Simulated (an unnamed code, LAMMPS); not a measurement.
# Glassy 57SiO2-27Al2O3-16BaO (mol %) (149 atoms) in motion, part 2 of 3

How do the atoms of glassy 57SiO2-27Al2O3-16BaO (mol %) (149 atoms) move, and what local order do they keep?

unnamed code; Kohn-Sham DFT, PBE, PAW (set soft_2), plane waves.

The cell: 25 Si, 24 Al, 7 Ba and 93 O. The quench rate of 25 K/ps is orders of magnitude faster than experiment. The starting topology of bonds comes from the classical model. The Brillouin zone is sampled at Γ only, in a cell whose shortest periodic width is 13 Å. No spin–orbit coupling is included.

So far. Step 3 (Dynamics started at 400 K): Mean square displacement from the first frame to the last: Si 0.047 Å², Al 0.042 Å², Ba 0.063 Å², O 0.089 Å².

### Step 3. Dynamics started at 400 K (continued)

The mean square displacement by time lag:

| time lag (fs) | Al (Å²) | Ba (Å²) | O (Å²) | Si (Å²) |
| --- | --- | --- | --- | --- |
| 1.0 | 4.1e-5 | 1.2e-5 | 7.9e-5 | 4.7e-5 |
| 2.0 | 1.6e-4 | 4.7e-5 | 3.1e-4 | 1.9e-4 |
| 4.0 | 6.5e-4 | 1.9e-4 | 0.00125 | 7.4e-4 |
| 5.0 | 0.00101 | 2.9e-4 | 0.00194 | 0.00114 |
| 7.0 | 0.00195 | 5.7e-4 | 0.00372 | 0.00218 |
| 9.0 | 0.00316 | 9.5e-4 | 0.00598 | 0.00348 |
| 10.0 | 0.00386 | 0.00117 | 0.00727 | 0.00420 |
| 12.0 | 0.00540 | 0.00168 | 0.0101 | 0.00577 |
| 14.0 | 0.00712 | 0.00229 | 0.0132 | 0.00742 |
| 15.0 | 0.00803 | 0.00263 | 0.0148 | 0.00827 |
| 17.0 | 0.00991 | 0.00338 | 0.0180 | 0.00996 |
| 18.0 | 0.0109 | 0.00379 | 0.0197 | 0.0108 |
| 20.0 | 0.0128 | 0.00468 | 0.0230 | 0.0124 |
| 22.0 | 0.0148 | 0.00565 | 0.0263 | 0.0140 |
| 23.0 | 0.0157 | 0.00618 | 0.0280 | 0.0148 |
| 25.0 | 0.0176 | 0.00729 | 0.0311 | 0.0162 |
| 27.0 | 0.0194 | 0.00849 | 0.0342 | 0.0176 |
| 28.0 | 0.0202 | 0.00913 | 0.0357 | 0.0183 |
| 30.0 | 0.0219 | 0.0105 | 0.0387 | 0.0197 |
| 31.0 | 0.0226 | 0.0112 | 0.0401 | 0.0204 |
| 33.0 | 0.0241 | 0.0126 | 0.0429 | 0.0217 |
| 35.0 | 0.0254 | 0.0142 | 0.0456 | 0.0230 |
| 36.0 | 0.0260 | 0.0150 | 0.0469 | 0.0237 |
| 38.0 | 0.0271 | 0.0166 | 0.0495 | 0.0250 |
| 40.0 | 0.0281 | 0.0184 | 0.0521 | 0.0264 |

Over the second half of 79 fs the temperature averages 516 K with swings of 23 K r.m.s. The conserved energy stays within 0.076 meV/atom, peak to peak. From first frame to last O has the largest mean square displacement, 0.089 Å² at the end; the farthest move is 0.65 Å. The mean temperature of 516 K lies well off the 400 K of the input, so the thermostat hasn't yet brought the run to equilibrium. The count of bonds goes from 241 in the first frame to 242 in the last, by one set of cutoffs: 2 pairs passed out of them and 3 came within. The run spans 0.08 ps, too short for its means to be equilibrium values.

### Step 4. Structure statistics late in the run

The g(r) is a mean over the second half; what follows it is taken at the last frame.

Density 2.88 g/cm³, 14.67 Å³ an atom.

Mean of 15 frames. g(r), total and by pair (bins of 0.2 Å):

| r (Å) | total | O-O | O-Si | O-Al | O-Ba | Si-Si | Si-Al |
| --- | --- | --- | --- | --- | --- | --- | --- |
| 1.50 | 0.52 | 0.00 | 2.50 | 0.00 | 0.00 | 0.00 | 0.00 |
| 1.70 | 3.58 | 0.00 | 11.17 | 6.17 | 0.00 | 0.00 | 0.00 |
| 1.90 | 0.99 | 0.00 | 0.14 | 4.79 | 0.00 | 0.00 | 0.00 |
| 2.10 | 0.13 | 0.00 | 0.00 | 0.65 | 0.00 | 0.00 | 0.00 |
| 2.30 | 0.04 | 0.00 | 0.00 | 0.14 | 0.21 | 0.00 | 0.00 |
| 2.50 | 0.51 | 1.06 | 0.00 | 0.08 | 1.35 | 0.00 | 0.00 |
| 2.70 | 1.74 | 3.96 | 0.00 | 0.12 | 2.35 | 0.00 | 0.22 |
| 2.90 | 1.07 | 2.12 | 0.03 | 0.26 | 1.41 | 0.72 | 0.69 |
| 3.10 | 1.02 | 1.09 | 0.23 | 0.39 | 0.90 | 5.83 | 2.62 |
| 3.30 | 0.94 | 0.74 | 0.64 | 0.62 | 0.75 | 1.47 | 3.05 |
| 3.50 | 0.87 | 0.55 | 0.99 | 1.27 | 0.67 | 0.00 | 0.67 |
| 3.70 | 1.02 | 0.70 | 1.36 | 1.43 | 1.03 | 0.00 | 0.25 |
| 3.90 | 1.11 | 0.69 | 1.75 | 1.35 | 1.39 | 0.54 | 0.56 |
| 4.10 | 1.11 | 0.71 | 1.85 | 1.42 | 0.82 | 0.64 | 0.65 |
| 4.30 | 1.06 | 0.72 | 1.56 | 1.53 | 0.83 | 0.64 | 0.54 |
| 4.50 | 1.09 | 0.80 | 1.15 | 1.69 | 0.70 | 1.94 | 0.78 |
| 4.70 | 0.99 | 1.04 | 0.93 | 0.94 | 0.94 | 0.82 | 1.31 |
| 4.90 | 0.97 | 1.24 | 0.68 | 0.71 | 0.92 | 1.40 | 0.98 |
| 5.10 | 1.17 | 1.50 | 0.65 | 0.79 | 1.50 | 1.77 | 1.29 |
| 5.30 | 1.04 | 1.39 | 0.55 | 0.78 | 1.27 | 0.87 | 1.32 |
| 5.50 | 1.00 | 1.31 | 0.71 | 0.77 | 0.74 | 1.44 | 0.80 |
| 5.70 | 0.86 | 0.93 | 0.88 | 0.72 | 0.84 | 0.75 | 0.90 |
| 5.90 | 0.92 | 0.76 | 1.04 | 1.02 | 0.88 | 0.84 | 1.36 |
| 6.10 | 0.96 | 0.76 | 1.16 | 1.12 | 1.02 | 0.91 | 1.05 |
| 6.30 | 0.95 | 0.73 | 1.45 | 1.00 | 0.84 | 0.80 | 0.72 |

Bonds by pair of elements; cutoffs follow the first minimum of g(r), held within bounds set by covalent radii, and pairs that aren't listed don't count as bonded:

| pair A-B | cutoff (Å) | bonds | mean length (Å) | spread (Å) | shortest (Å) | B about A | A about B |
| --- | --- | --- | --- | --- | --- | --- | --- |
| O-Si | 2.16 | 100 | 1.65 | 0.049 | 1.56 | 1.07 | 4 |
| O-Al | 2.43 | 101 | 1.83 | 0.128 | 1.62 | 1.09 | 4.21 |
| O-Ba | 3.43 | 41 | 2.86 | 0.29 | 2.36 | 0.441 | 5.86 |

How many atoms have how many bonded neighbours:

| element | mean | 2 | 3 | 4 | 5 | 6 | 7 |
| --- | --- | --- | --- | --- | --- | --- | --- |
| Al | 4.21 | 0 | 0 | 20 | 3 | 1 | 0 |
| Ba | 5.86 | 0 | 0 | 1 | 2 | 1 | 3 |
| O | 2.60 | 41 | 48 | 4 | 0 | 0 | 0 |
| Si | 4 | 0 | 0 | 25 | 0 | 0 | 0 |

Bond angles (no mean is given where the spread exceeds 20°):

| angle | count | mean (°) | spread (°) |
| --- | --- | --- | --- |
| O-Al-O | 165 | 108 | 17.3 |
| O-Si-O | 150 | 109 | 6.2 |
| O-Ba-O | 104 | - | - |
| Al-O-Si | 52 | 135 | 17.7 |
| Al-O-Al | 49 | 121 | 19.7 |

Oxygen atoms by the number of network formers (Si, P, Ge, B, Al, As, Ga) bound to them:

| network formers bound to O | O atoms | per cent |
| --- | --- | --- |
| 0 | 0 | 0 |
| 1 | 5 | 5.4 |
| 2 | 69 | 74.2 |
| 3 | 18 | 19.4 |
| 4 | 1 | 1.1 |

Network units: each former by its oxygen neighbours and how many of them bridge to another former:

| former | O neighbours | bridging O | atoms |
| --- | --- | --- | --- |
| Si | 4 | 3 | 5 |
| Si | 4 | 4 | 20 |
| Al | 4 | 4 | 20 |
| Al | 5 | 5 | 3 |
| Al | 6 | 6 | 1 |

Bond length by coordination (bonds to H left out):

| element | coordination | atoms | mean bond length (Å) |
| --- | --- | --- | --- |
| Al | 4 | 20 | 1.80 |
| Al | 5 | 3 | 1.94 |
| Al | 6 | 1 | 1.95 |
| Ba | 4 | 1 | 2.68 |
| Ba | 5 | 2 | 2.81 |
| Ba | 6 | 1 | 2.77 |
| Ba | 7 | 3 | 2.94 |
| O | 2 | 41 | 1.68 |
| O | 3 | 48 | 2.05 |
| O | 4 | 4 | 2.21 |

Rings of the network by King's shortest-path rule, up to 12 atoms, one path for each pair of neighbours; H, halogens, alkali and alkaline-earth atoms are left out, and the last column divides by all other atoms, bonded or not:

| ring size (atoms) | rings | per network atom |
| --- | --- | --- |
| 4 | 6 | 0.042 |
| 6 | 17 | 0.12 |
| 8 | 30 | 0.211 |
| 10 | 36 | 0.254 |
| 12 | 31 | 0.218 |

For some of the pairs, g(r) has its first main peak near 2.7 Å (O-O), 1.6 Å (O-Si), 1.8 Å (O-Al), 2.8 Å (O-Ba), 3.1 Å (Si-Si) and 3.2 Å (Si-Al). With the cutoffs above, 83 % of Al atoms have 4, 43 % of Ba atoms have 7, 52 % of O atoms have 3 and all Si atoms have 4 bonded neighbours. The O-Al-O angle averages 108° with a spread of 17°. 74 % of the oxygens bridge two formers (Si and Al) and 5 % are non-bridging; 19 % join three; 1 % join four. The commonest Si unit has 4 oxygens, 4 of them shared with other formers (20 of 25 atoms). Rings of 10 atoms are the most common (30 % of those counted); sizes run from 4 to 12, where the search stops.

### Step 5. Single point at the last frame

The last frame is solved once more, with the analyses that the dynamics left out.

input.yaml reads:

```yaml
crystal:
  lattice:
    - [12.9793, 0.0, 0.0]
    - [0.0, 12.9793, 0.0]
    - [0.0, 0.0, 12.9793]
  atoms:
    - { symbol: Si, position: [0.92292, 0.53141, 0.28716] }
    - { symbol: Si, position: [0.44067, 0.35567, 0.57532] }
    - { symbol: Si, position: [0.47215, 0.3713, 0.02388] }
    - { symbol: Si, position: [0.70686, 0.96303, 0.02573] }
    - { symbol: Si, position: [0.13255, 0.75299, 0.91309] }
    - { symbol: Si, position: [0.74924, 0.73346, 0.00802] }
    - { symbol: Si, position: [0.10194, 0.41811, 0.73574] }
    - { symbol: Si, position: [0.90979, 0.49657, 0.84332] }
    - { symbol: Si, position: [0.98477, 0.4692, 0.05969] }
    - { symbol: Si, position: [0.3176, 0.35833, 0.21115] }
    - { symbol: Si, position: [0.25092, 0.55164, 0.87119] }
    - { symbol: Si, position: [0.88098, 0.06289, 0.87097] }
    - { symbol: Si, position: [0.44268, 0.94445, 0.52988] }
    - { symbol: Si, position: [0.21308, 0.53834, 0.09972] }
    - { symbol: Si, position: [0.39373, 0.49823, 0.39008] }
    - { symbol: Si, position: [0.05546, 0.82788, 0.55657] }
    - { symbol: Si, position: [0.69647, 0.32306, 0.03127] }
    - { symbol: Si, position: [0.91176, 0.73015, 0.8187] }
    - { symbol: Si, position: [0.86856, 0.75309, 0.22688] }
    - { symbol: Si, position: [0.24978, 0.96052, 0.90198] }
    - { symbol: Si, position: [0.63571, 0.53306, 0.07898] }
    - { symbol: Si, position: [0.15407, 0.17585, 0.21713] }
    - { symbol: Si, position: [0.7839, 0.34369, 0.37234] }
    - { symbol: Si, position: [0.68865, 0.43493, 0.75567] }
    - { symbol: Si, position: [0.27, 0.97102, 0.14914] }
    - { symbol: Al, position: [0.52642, 0.13998, 0.06792] }
    - { symbol: Al, position: [0.65573, 0.05331, 0.4971] }
    - { symbol: Al, position: [0.84826, 0.08608, 0.634] }
    - { symbol: Al, position: [0.76147, 0.50726, 0.52608] }
    - { symbol: Al, position: [0.98285, 0.59676, 0.61699] }
    - { symbol: Al, position: [0.87951, 0.96095, 0.42962] }
    - { symbol: Al, position: [0.69122, 0.19963, 0.81245] }
    [... 111 atom lines left out ...]
    - { symbol: O, position: [0.34807, 0.16144, 0.74644] }
    - { symbol: O, position: [0.9168, 0.48697, 0.1659] }
    - { symbol: O, position: [0.42156, 0.37158, 0.91207] }
    - { symbol: O, position: [0.07343, 0.49394, 0.6408] }
    - { symbol: O, position: [0.72751, 0.11751, 0.25521] }
    - { symbol: O, position: [0.43121, 0.96397, 0.40397] }
kpoints:
  mp_grid: { grid: [1, 1, 1] }
hamiltonian:
  xc: pbe
scf:
  occupations: { method: gaussian, width: 0.05 }
output:
  forces: true
  stress: true
  populations: true
  dos:
    method: { smearing: { sigma: 0.1 } }
    de: 0.1
    projected: { site_lists: { Al: [Al], Ba: [Ba], O: [O], Si: [Si] } }
  eigenvalues: true
  write_density: true
  write_potential: true
  volumetric_format: npy
  elf: true
```

Run with:

```bash
dft run input.yaml --threads 4 --pin off --max-ram 8192MiB --backend cpu --events-out ev --progress --plain --runs-dir out
```

Numbers of over 12 decimals in the logs are rounded to 6 here.

What it wrote:

```text
[...]
Crystal: 149 atoms, lattice volume = 2186.522 Å³
Basis set: ecut = 420 eV, 42931 PW (Γ), exchange–correlation on 180×180×180 points (8 copies of the dense FFT grid, shifted against one another)
Bands: 549, of which v1, the nominal top of the filled ones, is band 400 counted from 1 (399 counted from 0)
Symmetry: 1 space group operations
[...]
k-points: 1
[...]
SCF iter   1: F=—  HF=-123393.386785 eV  |F-HF|=—  |Δ(HF+E_count)|=         —  Δρ=2.11e-3  dr2=1.54e-1  ethr=1.77e-3  ⟨swp⟩=6.0  Hψ=2584  notcnv=0  defer=128
[...]
SCF iter  10: F=-123393.394661 eV  HF=-123393.394661 eV  |F-HF|=7.47e-9  |Δ(HF+E_count)|=   5.22e-9  Δρ=8.96e-7  dr2=2.02e-8  ethr=1.25e-11  ⟨swp⟩=26.0  Hψ=5523  notcnv=0
SCF 1 converged in 10 iterations: F = -123393.394661 eV  dr2 = 2.02e-8
[...]
WARN: The input density's exchange-correlation potential varies sharply where the density is thin. Do not read a vacuum level from v_tot or v_xc, or from such a field of the output density. On a cell that repeats whose density bears no net charge and no dipole along the vacuum's axis use v_es (v_loc + v_h of the components); [...]
SCF converged after 10 iterations
Free energy (F): -123393.394661 eV
[...]
Internal energy: -123393.394661 eV  (E = F + TS)
E sigma→0 (E₀):  -123393.394661 eV
Fermi energy:    5.538820 eV
[...]
--- Forces (eV/Å), atoms counted from 1 ---
  atom   1  Si    -0.05154406    -1.16309578    -0.24951985
  atom   2  Si    -1.53945509     0.84902253     0.30740723
  atom   3  Si    -1.28077456     3.67197977     1.14895084
  atom   4  Si     1.10356706     2.82819671     0.07847681
  atom   5  Si    -0.43092653     0.30512211    -0.65405857
  atom   6  Si    -1.14378664    -0.38245268     0.58306802
  atom   7  Si    -0.17428679    -1.24786538     0.18084824
  atom   8  Si    -0.39297833     1.09136576     0.21066888
  atom   9  Si    -1.38471734     0.49469295     1.34298970
  atom  10  Si    -0.52815684    -0.75348685     0.28581945
  atom  11  Si     4.59679088    -1.51931071    -0.01922545
  atom  12  Si    -0.30697986    -0.80610834    -0.92976551
  atom  13  Si     1.38302957     1.63213446     0.39885325
  atom  14  Si     0.90463537    -0.05481013     0.00000680
[...]
atom 148  O      0.31404271    -0.82273525    -0.28559794
  atom 149  O     -0.67180099     0.03139195    -0.09088042
  max |Σ_I F_I| component: 1.72e-4 eV/Å
--- Stress (GPa, compression-positive) ---
       -2.768981      -0.460993      -1.183543
       -0.460996      -0.385979      -0.229553
       -1.183539      -0.229551      -2.695058
  P = ⅓ Tr σ = -1.9500 GPa (-19.500 kbar)
--- Band table (eV) ---
[...]
--- Löwdin populations: 149 sites ---
  site symbol       q [e]
     0     Si      2.3137
     1     Si      2.2674
     2     Si      2.2680
[...]
148      O      6.8928
  spilling = 0.011905 (of n_electrons = 800.000000)
```

Elapsed: 68 s, on 4 threads of Arm Neoverse V2, shared host; peak memory 3.3 GiB; 4.4 min of CPU time.

The program notes that the exchange-correlation potential is rough where the density is thin.

Numbers from this run:

| Quantity | Value |
| --- | --- |
| free energy | -123393.3947 eV |
| free energy per atom | -828.1436 eV/atom |
| SCF cycles | 10 |
| pressure | -1.95 GPa |
| r.m.s. force component | 0.9398 eV/Å |
| longest force | 4.841 eV/Å |
| Fermi energy | 5.539 eV |
| gap (highest filled to lowest empty level) | 2.813 eV |
| spilling of the projection | 0.01191 |

Neighbours are counted within 2.16 Å (O-Si), 2.43 Å (O-Al), 3.43 Å (O-Ba), the cutoffs taken from the dynamics.

Length of the force by element and coordination:

| element | coordination | atoms | mean length of the force (eV/Å) | spread | least | most |
| --- | --- | --- | --- | --- | --- | --- |
| Al | all | 24 | 1.55 | 0.723 | 0.290 | 3.17 |
| Al | 4 | 20 | 1.63 | 0.735 | 0.290 | 3.17 |
| Al | 5 | 3 | 1.08 | 0.555 | 0.346 | 1.69 |
| Al | 6 | 1 | 1.38 | 0 | 1.38 | 1.38 |
| Ba | all | 7 | 1.01 | 0.336 | 0.397 | 1.37 |
| Ba | 4 | 1 | 1.07 | 0 | 1.07 | 1.07 |
| Ba | 5 | 2 | 0.518 | 0.121 | 0.397 | 0.638 |
| Ba | 6 | 1 | 1.10 | 0 | 1.10 | 1.10 |
| Ba | 7 | 3 | 1.28 | 0.130 | 1.09 | 1.37 |
| O | all | 93 | 1.30 | 0.618 | 0.390 | 3.70 |
| O | 2 | 41 | 1.32 | 0.662 | 0.390 | 3.70 |
| O | 3 | 48 | 1.31 | 0.570 | 0.535 | 2.56 |
| O | 4 | 4 | 1.07 | 0.653 | 0.556 | 2.17 |
| Si | all | 25 | 2.00 | 0.957 | 0.841 | 4.84 |

Löwdin charges by element and coordination (they lack the spilled electrons, 0.064 e an atom on average):

| element | coordination | atoms | mean charge (e) | spread | least | most |
| --- | --- | --- | --- | --- | --- | --- |
| Al | all | 24 | 1.32 | 0.0407 | 1.23 | 1.40 |
| Al | 4 | 20 | 1.32 | 0.0432 | 1.23 | 1.40 |
| Al | 5 | 3 | 1.31 | 0.0213 | 1.28 | 1.33 |
| Al | 6 | 1 | 1.30 | 0 | 1.30 | 1.30 |
| Ba | all | 7 | 1.91 | 0.0245 | 1.86 | 1.94 |
| Ba | 4 | 1 | 1.92 | 0 | 1.92 | 1.92 |
| Ba | 5 | 2 | 1.92 | 0.0203 | 1.90 | 1.94 |
| Ba | 6 | 1 | 1.93 | 0 | 1.93 | 1.93 |
| Ba | 7 | 3 | 1.90 | 0.0305 | 1.86 | 1.93 |
| O | all | 93 | -0.842 | 0.0659 | -1.05 | -0.745 |
| O | 2 | 41 | -0.815 | 0.0481 | -1.01 | -0.754 |
| O | 3 | 48 | -0.864 | 0.0702 | -1.05 | -0.745 |
| O | 4 | 4 | -0.867 | 0.0636 | -0.956 | -0.799 |
| Si | all | 25 | 1.71 | 0.0437 | 1.60 | 1.78 |

Density of states as counts of states in windows of 1 eV (from the Fermi level), total and the larger projections:

| from (eV) | to (eV) | total | O p | Si p | Al p | Ba p |
| --- | --- | --- | --- | --- | --- | --- |
| -14 | -13 | 17.9 | 0.5 | 0.1 | 0.1 | 17.0 |
| -13 | -12 | 24.1 | 1.1 | 0.1 | 0.1 | 22.4 |
| -12 | -11 | 6.8 | 4.5 | 0.3 | 0.0 | 0.0 |
| -11 | -10 | 16.1 | 10.8 | 0.8 | 0.2 | 0.1 |
| -10 | -9 | 18.3 | 12.9 | 1.4 | 0.3 | 0.1 |
| -9 | -8 | 36.2 | 26.9 | 3.7 | 0.9 | 0.1 |
| -8 | -7 | 50.0 | 38.4 | 5.2 | 2.0 | 0.1 |
| -7 | -6 | 58.1 | 46.5 | 4.0 | 3.6 | 0.2 |
| -6 | -5 | 87.9 | 75.0 | 3.6 | 4.1 | 0.3 |
| -5 | -4 | 105.3 | 95.8 | 2.2 | 2.7 | 0.4 |
| -4 | -3 | 108.4 | 101.7 | 1.3 | 1.7 | 0.4 |
| -3 | -2 | 65.7 | 62.4 | 0.5 | 0.9 | 0.2 |
| -2 | -1 | 5.4 | 5.1 | 0.1 | 0.1 | 0.0 |
| -1 | 1 | 0.0 | 0.0 | 0.0 | 0.0 | 0.0 |
| 1 | 2 | 2.6 | 0.1 | 0.0 | 0.1 | 0.0 |
| 2 | 3 | 11.5 | 1.0 | 0.5 | 1.5 | 0.0 |
| 3 | 4 | 37.5 | 2.9 | 2.7 | 5.4 | 0.0 |
| 4 | 5 | 51.3 | 4.4 | 5.8 | 8.1 | 0.1 |

Between -26 and -14 eV lie 186 more states.

(Continued in part 3 of 3.)

[Logs are printed without paths, hosts, clocks, repeated set-up lines and the standing remarks that a program may print on its own settings, such as how far it seeks lower states.]

[Hosts, paths, dates, database ids (printed as entryN), source tags and the programs' standing remarks are cut or masked in the printed files.]
